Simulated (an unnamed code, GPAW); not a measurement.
# Work function of Ti2NOS MXene under honeycomb AsN, AA at several levels, part 2 of 4

Wanted: work functions and dipole of Ti2NOS MXene under honeycomb AsN, AA.

GPAW 26.7.0 and the unnamed code; unnamed-code plane waves; layer without images along its normal, relaxation of atoms and in-plane cell, with D3(BJ) dispersion (the session's first sound run).

So far. Step 2 (Relaxation): The relaxation lowered the energy of the cell by 0.553 eV.

### Step 3. The slab's potential

The work function is the vacuum plateau of the electrostatic potential less the Fermi level; a dipole layer lets the two faces have plateaus of their own.

This step: GPAW, PAW setups; slab in vacuum (GPAW 26.7.0).

The cell differs from the one that the last finished run ended in (c 42.491 → 26.955 Å).

File run.py:

```python
import json
import numpy as np
from ase import Atoms
from gpaw import GPAW, PW

slab = Atoms(
    ['S', 'Ti', 'N', 'Ti', 'O', 'N', 'As'],
    positions=[
        [0.00000, 1.74462, 9.00000],
        [1.51089, 0.87231, 10.59407],
        [0.00000, -0.00000, 11.79777],
        [0.00000, 1.74462, 13.04109],
        [1.51089, 0.87231, 13.96645],
        [1.51089, 0.87231, 17.02190],
        [0.00000, 1.74462, 17.95493]],
    cell=[[3.02177, 0.0, -0.0], [-1.51089, 2.61693, 0.0], [-0.0, 0.0, 26.9549]],
    pbc=[True, True, False])

slab.calc = GPAW(mode=PW(500), xc='PBE', kpts={'size': (12, 12, 1), 'gamma': True},
                 occupations={'name': 'fermi-dirac', 'width': 0.05}, nbands='140%',
                 convergence={'density': 1e-05}, maxiter=200,
                 poissonsolver={'dipolelayer': 'xy'},
                 symmetry={'tolerance': 1e-3}, txt='slab.txt')
result = {}
energy = slab.get_potential_energy()
fermi = slab.calc.get_fermi_level()
v = slab.calc.get_electrostatic_potential().mean((0, 1)) - fermi
n = slab.calc.get_pseudo_density().mean((0, 1))
L = slab.cell[2, 2]
z = np.arange(len(v)) * L / len(v)
low, high = slab.positions[:, 2].min(), slab.positions[:, 2].max()
below, above = np.interp([low - 6.8, high + 6.8], z, v)
slopes = [np.interp(x, z, np.gradient(v, z)) for x in (low - 6.8, high + 6.8)]
eps = np.array([[slab.calc.get_eigenvalues(k, s) for k in range(len(slab.calc.get_ibz_k_points()))]
                for s in range(slab.calc.get_number_of_spins())]) - fermi
top, bottom = eps[eps < 0].max(), eps[eps > 0].min()
dipole = slab.get_dipole_moment()[2]
print(f'energy {energy:.4f} eV, Fermi level {fermi:.4f} eV, dipole {dipole:.5f} e A')
print(f'potential 6.8 A off the faces, from the Fermi level: lower {below:.4f} eV, upper {above:.4f} eV')
print(f'slope of the potential there: lower {slopes[0]:.5f}, upper {slopes[1]:.5f} eV/A')
print(f'nearest levels on the mesh: {top:.4f} and {bottom:.4f} eV')
print('magnetic moment', round(slab.get_magnetic_moment(), 3))
result.update(energy=energy, fermi=fermi, dipole=dipole, below=below, above=above, slopes=slopes, edges=[top, bottom],
              z=z.tolist(), v=v.tolist(), n=n.tolist(), positions=slab.positions.tolist(),
              forces=slab.get_forces(apply_constraint=False).tolist(), moments=slab.get_magnetic_moments().tolist())
json.dump(result, open('result.json', 'w'))
```

Run with:

```bash
$ OMP_NUM_THREADS=1 OPENBLAS_NUM_THREADS=2 python run.py
```

What it wrote:

```text
energy -50.4672 eV, Fermi level 0.7081 eV, dipole 0.06656 e A
potential 6.8 A off the faces, from the Fermi level: lower 5.5683 eV, upper 4.0418 eV
slope of the potential there: lower -0.00054, upper 0.00060 eV/A
nearest levels on the mesh: -0.0360 and 0.0164 eV
magnetic moment 0.0
```

This run has no spin polarisation, although Ti can carry a moment.

Numbers from this step:

```yaml
dipole_along_the_normal: 0.06656 e·Å
levels_nearest_the_fermi_level_on_the_mesh: -0.03600, 0.01642 eV from the Fermi level
upper_work_function: 4.042 eV
lower_work_function: 5.568 eV
```

Table of electrostatic potential energy of an electron (without an applied field's), less the Fermi level, planar mean by z:

```
z (Å)  electrostatic potential energy of an electron (without an applied field's), less the Fermi level, planar mean (eV)
  0.0                                                                                                                4.81
  0.5                                                                                                                5.57
  1.0                                                                                                                5.57
  1.5                                                                                                                5.57
  2.0                                                                                                                5.57
  2.5                                                                                                                5.57
  3.0                                                                                                                5.57
  3.5                                                                                                                5.57
  4.0                                                                                                                5.57
  4.5                                                                                                                5.57
  5.0                                                                                                                5.57
  5.5                                                                                                                5.56
  6.0                                                                                                                5.56
  6.5                                                                                                                5.55
  7.0                                                                                                                5.47
  7.5                                                                                                                5.10
  8.0                                                                                                                3.24
  8.5                                                                                                               -5.23
  9.0                                                                                                               -20.8
  9.5                                                                                                               -7.77
 10.0                                                                                                               -7.32
 10.5                                                                                                               -18.6
 11.0                                                                                                               -12.1
 11.5                                                                                                               -8.88
 12.0                                                                                                               -10.7
 12.5                                                                                                               -9.40
 13.0                                                                                                               -19.6
 13.5                                                                                                               -12.9
 14.0                                                                                                               -12.2
 14.5                                                                                                                1.51
 15.0                                                                                                                4.96
 15.5                                                                                                                5.37
 16.0                                                                                                                4.72
 16.5                                                                                                               0.463
 17.0                                                                                                               -14.5
 17.5                                                                                                               -15.4
 18.0                                                                                                               -23.0
 18.5                                                                                                               -8.55
 19.0                                                                                                               0.593
 19.5                                                                                                                3.17
 20.0                                                                                                                3.82
 20.5                                                                                                                3.98
 21.0                                                                                                                4.02
 21.5                                                                                                                4.04
 22.0                                                                                                                4.04
 22.5                                                                                                                4.04
 23.0                                                                                                                4.04
 23.5                                                                                                                4.04
 24.0                                                                                                                4.04
 24.5                                                                                                                4.04
 25.0                                                                                                                4.04
 25.5                                                                                                                4.04
 26.0                                                                                                                4.04
 26.5                                                                                                                4.06
```

The pseudo valence density, planar mean oscillates, so the rows of the table below give means over windows of 0.5 Å about each position, cut where the curve ends. Its maxima inside the range that stand out by 2 % of the span (Å: e/Å³): 9.43: 0.527, 10.59: 1.55, 11.74: 0.736, 13.09: 1.57, 13.86: 0.994, 17.14: 0.754, 18.48: 0.346. Its minima: 9.82: 0.460, 11.36: 0.618, 12.32: 0.573, 13.67: 0.950, 15.40: 0.0178, 18.10: 0.237.

Pseudo valence density, planar mean against z; means over each step:

```
z (Å)  pseudo valence density, planar mean (e/Å³)
  5.5                                      5.3e-5
  6.0                                      2.6e-4
  6.5                                     0.00121
  7.0                                     0.00632
  7.5                                      0.0318
  8.0                                       0.141
  8.5                                       0.375
  9.0                                       0.459
  9.5                                       0.502
 10.0                                       0.639
 10.5                                        1.33
 11.0                                       0.946
 11.5                                       0.677
 12.0                                       0.684
 12.5                                       0.759
 13.0                                        1.40
 13.5                                        1.09
 14.0                                       0.901
 14.5                                       0.350
 15.0                                      0.0641
 15.5                                      0.0216
 16.0                                      0.0768
 16.5                                       0.340
 17.0                                       0.697
 17.5                                       0.611
 18.0                                       0.284
 18.5                                       0.307
 19.0                                       0.148
 19.5                                      0.0399
 20.0                                      0.0105
 20.5                                     0.00254
 21.0                                      6.6e-4
 21.5                                      1.8e-4
 22.0                                      4.5e-5
```

Force by atom:

```
atom  x (eV/Å)  y (eV/Å)  z (eV/Å)   size
  S1     0.000     0.000    -0.214  0.214
 Ti2     0.000     0.000    -0.099  0.099
  N3     0.000     0.000    -0.065  0.065
 Ti4     0.000     0.000     0.000  0.000
  O5     0.000     0.000     0.207  0.207
  N6     0.000     0.000    -0.234  0.234
 As7     0.000     0.000     0.351  0.351
```

The potential is flat to 6.0e-4 eV/Å where it is read, so the vacuum is wide enough. The geometry is the other program's minimum (found with a dispersion term); here the largest force on a free atom is 0.35 eV/Å.

### Step 4. Self-consistent run: xc = "vdW-DF2"

The same geometry under vdW-DF2, to see how far the functional moves the levels against the vacuum (the van der Waals functionals take revPBE setups).

Edit run.py of step 3 so:

```diff
@@ -18,3 +18,3 @@
 
-slab.calc = GPAW(mode=PW(500), xc='PBE', kpts={'size': (12, 12, 1), 'gamma': True},
+slab.calc = GPAW(mode=PW(500), xc='vdW-DF2', kpts={'size': (12, 12, 1), 'gamma': True},
                  occupations={'name': 'fermi-dirac', 'width': 0.05}, nbands='140%',
```

What it wrote:

```text
energy -250.8172 eV, Fermi level 0.5070 eV, dipole 0.07594 e A
potential 6.8 A off the faces, from the Fermi level: lower 5.9584 eV, upper 4.2173 eV
slope of the potential there: lower -0.00055, upper 0.00064 eV/A
nearest levels on the mesh: -0.0316 and 0.1030 eV
magnetic moment 0.0
```

Numbers from this step:

```yaml
dipole_along_the_normal: 0.07594 e·Å
levels_nearest_the_fermi_level_on_the_mesh: -0.03157, 0.1030 eV from the Fermi level
upper_work_function: 4.217 eV
lower_work_function: 5.958 eV
```

The electrostatic potential energy of an electron (without an applied field's), less the Fermi level, planar mean oscillates, so the rows of the table below give means over windows of 1 Å about each position, cut where the curve ends. Its maxima inside the range that stand out by 2 % of the span (Å: eV): 0.6: 5.96, 9.7: -5.10, 11.4: -7.40, 12.2: -7.17, 13.7: -11.7, 15.4: 5.84, 17.3: -13.8. Its minima: 9.0: -20.7, 10.6: -19.2, 11.8: -13.8, 13.1: -19.7, 13.9: -13.0, 17.1: -15.2, 17.9: -23.3.

Table of electrostatic potential energy of an electron (without an applied field's), less the Fermi level, planar mean by z; means over each step:

```
z (Å)  electrostatic potential energy of an electron (without an applied field's), less the Fermi level, planar mean (eV)
    0                                                                                                                5.63
    1                                                                                                                5.96
    2                                                                                                                5.96
    3                                                                                                                5.96
    4                                                                                                                5.96
    5                                                                                                                5.96
    6                                                                                                                5.95
    7                                                                                                                5.78
    8                                                                                                                2.37
    9                                                                                                               -14.4
   10                                                                                                               -9.63
   11                                                                                                               -12.9
   12                                                                                                               -10.1
   13                                                                                                               -16.1
   14                                                                                                               -8.44
   15                                                                                                                4.94
   16                                                                                                                4.55
   17                                                                                                               -10.4
   18                                                                                                               -18.5
   19                                                                                                              -0.569
   20                                                                                                                3.84
   21                                                                                                                4.18
   22                                                                                                                4.21
   23                                                                                                                4.22
   24                                                                                                                4.22
   25                                                                                                                4.22
   26                                                                                                                4.22
```

The pseudo valence density, planar mean oscillates, so the rows of the table below give means over windows of 1 Å about each position, cut where the curve ends. Its maxima inside the range that stand out by 2 % of the span (Å: e/Å³): 9.4: 0.529, 10.6: 1.55, 11.7: 0.742, 13.1: 1.57, 13.9: 0.998, 17.1: 0.757, 18.5: 0.344. Its minima: 9.8: 0.457, 11.4: 0.617, 12.3: 0.570, 13.7: 0.951, 15.4: 0.0192, 18.1: 0.233.

Table of pseudo valence density, planar mean by z; means over each step:

z (Å), pseudo valence density, planar mean (e/Å³) and a bar:
```
        5       0.00 
        6       0.00 
        7       0.01 
        8       0.16 ####
        9       0.47 ###########
       10       0.75 ##################
       11       0.99 ########################
       12       0.67 #################
       13       1.22 ##############################
       14       0.82 ####################
       15       0.09 ##
       16       0.10 ###
       17       0.64 ################
       18       0.35 #########
       19       0.16 ####
       20       0.01 
       21       0.00 
       22       0.00
```

Force by atom:

```
atom  x (eV/Å)  y (eV/Å)  z (eV/Å)   size
  S1     0.000     0.000    -0.752  0.752
 Ti2     0.000     0.000    -0.363  0.363
  N3     0.000     0.000    -0.020  0.020
 Ti4     0.000     0.000     0.499  0.499
  O5     0.000     0.000     0.602  0.602
  N6     0.000     0.000    -0.602  0.602
 As7     0.000     0.000     0.538  0.538
```

The upper face's work function is 4.217 eV, against 4.042 eV in the first plane-wave PBE run at this geometry.

### Step 5. Self-consistent run: xc = "LDA"

The same geometry under LDA, to see how far the functional moves the levels against the vacuum.

Edit run.py of step 4 so:

```diff
@@ -18,3 +18,3 @@
 
-slab.calc = GPAW(mode=PW(500), xc='vdW-DF2', kpts={'size': (12, 12, 1), 'gamma': True},
+slab.calc = GPAW(mode=PW(500), xc='LDA', kpts={'size': (12, 12, 1), 'gamma': True},
                  occupations={'name': 'fermi-dirac', 'width': 0.05}, nbands='140%',
```

What it wrote:

```text
energy -56.2707 eV, Fermi level 0.3891 eV, dipole 0.06509 e A
potential 6.8 A off the faces, from the Fermi level: lower 5.8338 eV, upper 4.3410 eV
slope of the potential there: lower -0.00054, upper 0.00062 eV/A
nearest levels on the mesh: -0.0410 and 0.0486 eV
magnetic moment 0.0
```

Numbers from this step:

| Quantity | Value |
| --- | --- |
| dipole along the normal | 0.06509 e·Å |
| levels nearest the Fermi level on the mesh | -0.04098, 0.04855 eV from the Fermi level |
| upper work function | 4.341 eV |
| lower work function | 5.834 eV |

The upper face's work function is 4.341 eV, against 4.042 eV in the first plane-wave PBE run at this geometry.

[end of part 2 of 4]

[Logs are printed without paths, hosts, clocks, repeated set-up lines and the standing remarks that a program may print on its own settings, such as how far it seeks lower states.]

[Hosts, paths, dates, database ids (printed as entryN), source tags and the programs' standing remarks are cut or masked in the printed files.]
